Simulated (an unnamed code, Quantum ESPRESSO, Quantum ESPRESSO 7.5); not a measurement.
# Band offsets of the CuI/MgSe(110) superlattice, 5 + 5 layers, a = 5.914 Å

Aim: valence and conduction offsets of the CuI/MgSe(110) superlattice, 5 + 5 layers, a = 5.914 Å from the line-up of mean potentials.

Calculated with Quantum ESPRESSO 7.5; plane-wave DFT, LDA, GBRV ultrasoft pseudopotentials (cross-check by the unnamed code with PAW datasets).

## (1) Set-up

The cell holds 20 atoms: 5 Cu, 5 I, 5 Mg and 5 Se. Cell: a = 5.914 Å, b = 4.182 Å, c = 20.909 Å, α = 90.0°, β = 90.0°, γ = 90.0°. Regions: CuI, 10 atoms (5 Cu and 5 I); MgSe, 10 atoms (5 Mg and 5 Se). The structure's axis is c.

## (2) The superlattice in the unnamed code, atoms held

The atoms stay on the ideal cubic sites, so that each half of the superlattice is the very crystal whose bulk edges are computed below.

input.yaml reads:

```yaml
crystal:
  lattice:
    - [5.914, 0.0, 0.0]
    - [0.0, 4.1818295039, 0.0]
    - [0.0, 0.0, 20.9091475197]
  atoms:
    - { symbol: Cu, position: [0.0, 0.0, 0.0] }
    - { symbol: I, position: [0.25, 0.5, 0.0] }
    - { symbol: Cu, position: [0.5, 0.5, 0.1] }
    - { symbol: I, position: [0.75, 0.0, 0.1] }
    - { symbol: Cu, position: [0.0, 0.0, 0.2] }
    - { symbol: I, position: [0.25, 0.5, 0.2] }
    - { symbol: Cu, position: [0.5, 0.5, 0.3] }
    - { symbol: I, position: [0.75, 0.0, 0.3] }
    - { symbol: Cu, position: [0.0, 0.0, 0.4] }
    - { symbol: I, position: [0.25, 0.5, 0.4] }
    - { symbol: Mg, position: [0.5, 0.5, 0.5] }
    - { symbol: Se, position: [0.75, 0.0, 0.5] }
    - { symbol: Mg, position: [0.0, 0.0, 0.6] }
    - { symbol: Se, position: [0.25, 0.5, 0.6] }
    - { symbol: Mg, position: [0.5, 0.5, 0.7] }
    - { symbol: Se, position: [0.75, 0.0, 0.7] }
    - { symbol: Mg, position: [0.0, 0.0, 0.8] }
    - { symbol: Se, position: [0.25, 0.5, 0.8] }
    - { symbol: Mg, position: [0.5, 0.5, 0.9] }
    - { symbol: Se, position: [0.75, 0.0, 0.9] }
kpoints:
  mp_grid: { grid: [6, 8, 1] }
hamiltonian:
  xc: lda
scf:
  occupations: { method: fermi_dirac, width: 0.02 }
  convergence: { dr2_threshold: 1.0e-08 }
output:
  eigenvalues: true
  write_potential: true
  write_density: true
  volumetric_format: npy
checkpoint:
  write: relax.run
  compress: false
  write_wavefunctions: false
```

Run with:

```sh
dft run input.yaml --threads 4 --pin off --max-ram 16384MiB --backend cpu --events-out ev --progress --plain --runs-dir out
```

Numbers of over 12 decimals in the logs are rounded to 6 here.

The program printed:

```text
Engine: dft, aarch64-unknown-linux-gnu
Pseudopotentials: kind: paw
Pseudopotential: Cu, paw, valence charge 19, recommended cutoff 420 eV (normal), Cu.paw
Pseudopotential: I, paw, valence charge 17, recommended cutoff 420 eV (normal), I.paw
Pseudopotential: Mg, paw, valence charge 10, recommended cutoff 420 eV (normal), Mg.paw
Pseudopotential: Se, paw, valence charge 16, recommended cutoff 420 eV (normal), Se.paw
Functional definition: SPW92
  exchange = slater_x
  correlation = pw_c
Crystal: 20 atoms, lattice volume = 517.111 Å³
Basis set: ecut = 420 eV, 9991 PW (Γ)
Bands: 186, of which v1, the nominal top of the filled ones, is band 155 counted from 1 (154 counted from 0)
Symmetry: 4 space group operations
Space group: Pmm2 (ITA 25), of the structure as read, at distance tolerance 8.0e-5 Å
k-points: 20 of 48 (time reversal used)
Non-local potential: Cu, projectors of the file, l = 0: 3, l = 1: 2, l = 2: 3, l = 3: 1
Non-local potential: I, projectors of the file, l = 0: 2, l = 1: 2, l = 2: 2, l = 3: 2
Non-local potential: Mg, projectors of the file, l = 0: 3, l = 1: 2, l = 2: 1
Non-local potential: Se, projectors of the file, l = 0: 2, l = 1: 2, l = 2: 3, l = 3: 1
PAW form: soft (Blöchl's): semilocal exchange-correlation on the pseudo side does not see the compensation charge
PAW frozen core: Cu, regenerated for the run's functional, and the local potential with it (the file was generated under x = pbe(κ = 0.804, μ = 0.219515), c = pbe(β = 0.066725))
PAW frozen core: I, regenerated for the run's functional, and the local potential with it (the file was generated under x = pbe(κ = 0.804, μ = 0.219515), c = pbe(β = 0.066725))
PAW frozen core: Mg, regenerated for the run's functional, and the local potential with it (the file was generated under x = pbe(κ = 0.804, μ = 0.219515), c = pbe(β = 0.066725))
PAW frozen core: Se, regenerated for the run's functional, and the local potential with it (the file was generated under x = pbe(κ = 0.804, μ = 0.219515), c = pbe(β = 0.066725))
PAW one-centre angular grid: Cu, 590 points (default); XC on 64 Gauss nodes
PAW one-centre angular grid: I, 590 points (default); XC on 64 Gauss nodes
PAW one-centre angular grid: Mg, 110 points (default); XC on 64 Gauss nodes
PAW one-centre angular grid: Se, 590 points (default); XC on 64 Gauss nodes
Initial density: superposition of atomic densities (neutral atoms: chi_scale 0, normalization atom), corrected by the library's trained network
Initial wavefunctions: pseudopotential atomic-orbital guess
Functional: x = slater, c = lda
SCF iter   1: F=—  HF=-105994.968711 eV  |F-HF|=—  |Δ(HF+E_count)|=         —  Δρ=9.15e-3  dr2=1.95e-1  ethr=1.77e-3  ⟨swp⟩=6.7  Hψ=14638  notcnv=0  defer=201
preconditioner: auto → Resta (q_TF=auto, 2.505 Å⁻¹)  ε∞=5.2  [insulator: Δε(μ)=1.235 eV  Ē_g=9.056 eV  σ=0.020 eV  W_gap=1.00  n_scr=134 (ndim 8)  ℏωp=18.6 eV  f_vac=0.142  D(μ)=0.00/eV (n_scr^D=0)  ε∞_Penn≈5.2]
SCF iter   2: F=—  HF=-105994.947553 eV  |F-HF|=—  |Δ(HF+E_count)|=   2.12e-2  Δρ=6.07e-3  dr2=1.26e-1  ethr=6.30e-5  ⟨swp⟩=2.5  Hψ=7534  notcnv=0  defer=509
SCF iter   3: F=—  HF=-105994.911593 eV  |F-HF|=—  |Δ(HF+E_count)|=   3.60e-2  Δρ=2.61e-3  dr2=1.67e-2  ethr=4.07e-5  ⟨swp⟩=2.8  Hψ=6457  notcnv=0  defer=509
SCF iter   4: F=—  HF=-105994.908363 eV  |F-HF|=—  |Δ(HF+E_count)|=   3.23e-3  Δρ=6.96e-4  dr2=1.84e-3  ethr=5.40e-6  ⟨swp⟩=2.0  Hψ=4826  notcnv=0  defer=509
SCF iter   5: F=—  HF=-105994.908512 eV  |F-HF|=—  |Δ(HF+E_count)|=   1.48e-4  Δρ=5.72e-4  dr2=1.10e-3  ethr=5.94e-7  ⟨swp⟩=2.0  Hψ=6271  notcnv=0  defer=509
SCF iter   6: F=—  HF=-105994.908265 eV  |F-HF|=—  |Δ(HF+E_count)|=   2.47e-4  Δρ=1.23e-4  dr2=6.86e-5  ethr=3.55e-7  ⟨swp⟩=2.0  Hψ=6251  notcnv=0  defer=509
SCF iter   7: F=—  HF=-105994.908263 eV  |F-HF|=—  |Δ(HF+E_count)|=   2.22e-6  Δρ=4.82e-5  dr2=1.07e-5  ethr=2.21e-8  ⟨swp⟩=2.0  Hψ=4114  notcnv=0  defer=509
SCF iter   8: F=—  HF=-105994.908404 eV  |F-HF|=—  |Δ(HF+E_count)|=   1.41e-4  Δρ=1.58e-5  dr2=1.57e-6  ethr=3.47e-9  ⟨swp⟩=2.0  Hψ=6247  notcnv=0  defer=509
SCF iter   9: F=—  HF=-105994.908404 eV  |F-HF|=—  |Δ(HF+E_count)|=   5.42e-7  Δρ=2.26e-5  dr2=1.82e-6  ethr=5.05e-10  ⟨swp⟩=2.0  Hψ=6311  notcnv=0  defer=509
SCF iter  10: F=—  HF=-105994.908404 eV  |F-HF|=—  |Δ(HF+E_count)|=   2.97e-7  Δρ=9.86e-6  dr2=3.61e-7  ethr=5.05e-10  ⟨swp⟩=2.0  Hψ=6306  notcnv=0  defer=509
SCF iter  11: F=—  HF=-105994.908404 eV  |F-HF|=—  |Δ(HF+E_count)|=   6.14e-8  Δρ=4.16e-6  dr2=5.31e-8  ethr=1.17e-10  ⟨swp⟩=2.0  Hψ=6311  notcnv=0  defer=509
SCF iter  12: F=-105994.908404 eV  HF=-105994.908404 eV  |F-HF|=2.34e-9  |Δ(HF+E_count)|=   5.75e-9  Δρ=1.02e-6  dr2=5.67e-9  ethr=3.23e-12  ⟨swp⟩=10.1  Hψ=18464  notcnv=0
SCF 1 converged in 12 iterations: F = -105994.908404 eV  dr2 = 5.67e-9
  greatest PAW one-centre occupation: 1.000 electrons in one spin orbital (limit 2), on the Mg atom at site 18 (counted from 0), in its partial waves of l = 1
SCF converged after 12 iterations
Free energy (F): -105994.908404 eV
Harris-Foulkes:  -105994.908404 eV  (|F-HF|=2.34e-9)
Internal energy: -105994.908404 eV  (E = F + TS)
E sigma→0 (E₀):  -105994.908404 eV
Fermi energy:    7.604855 eV
--- Per-component energies (eV) ---
  E_band       = -8201.084050
  E_kinetic    = 3444.004778
  E_local      = -67531.235501  (includes V_loc(G=0)·N_el)
  E_nonlocal   = -861.498135
  E_hartree    = 31089.729576
  E_xc         = -1740.834568
  E_vxc        = -1897.007882  (∫ρ·V_xc dr)
  E_paw        = -41812.371458  (= ΣΔE_a)
  E_vpaw       = -3534.806135  (= ΣTr[D̂ρ^β])
  E_aug_tail   = -0.001430  (compensation charges beyond the density's cutoff)
  E_ewald      = -28600.695249
  E_core_change = 17.993584  (= ΣΔE_core)
  E_smearing   = -0.000000  (= −TS)
  E_closure    = 0.000000  (closes the sum)
  Σ components = -105994.908404   (vs F -105994.908404, Δ=0.00e0)
--- Band table (eV; the first three rows and the last of 20) ---
  k-point 0: bands = [... 151 lower, 6.6995, 6.7912, 6.8148, 6.9373, 8.2724, 9.3157, 9.3923, 9.4378, ... 27 higher]
  k-point 1: bands = [... 151 lower, 6.3745, 6.5040, 6.6605, 6.7557, 8.8749, 9.5820, 9.8211, 9.8428, ... 27 higher]
  k-point 2: bands = [... 151 lower, 6.0265, 6.0632, 6.2494, 6.6348, 9.7530, 9.9914, 10.1066, 10.1718, ... 27 higher]
  k-point 19: bands = [... 151 lower, 6.0309, 6.0484, 6.2122, 6.2617, 9.3770, 9.4596, 10.2925, 10.6749, ... 27 higher]
```

Wall time 85 s (4 threads of Arm Neoverse V2, shared host); peak memory 2.8 GiB.

Read from the output:

```
free energy         : -105994.9084 eV
Fermi energy        : 7.605 eV
gap by band count   : 1.335 eV
symmetry operations : 4
```

[end of part 1 of 8]

[Logs are printed without paths, hosts, clocks, repeated set-up lines and the standing remarks that a program may print on its own settings, such as how far it seeks lower states.]

[Hosts, paths, dates, database ids (printed as entryN), source tags and the programs' standing remarks are cut or masked in the printed files.]

[Maps of the electrostatic potential energy from the unnamed code leave out the sawtooth potential of an applied field or a dipole correction, so their vacuum need not be flat; planar profiles and work functions include it.]
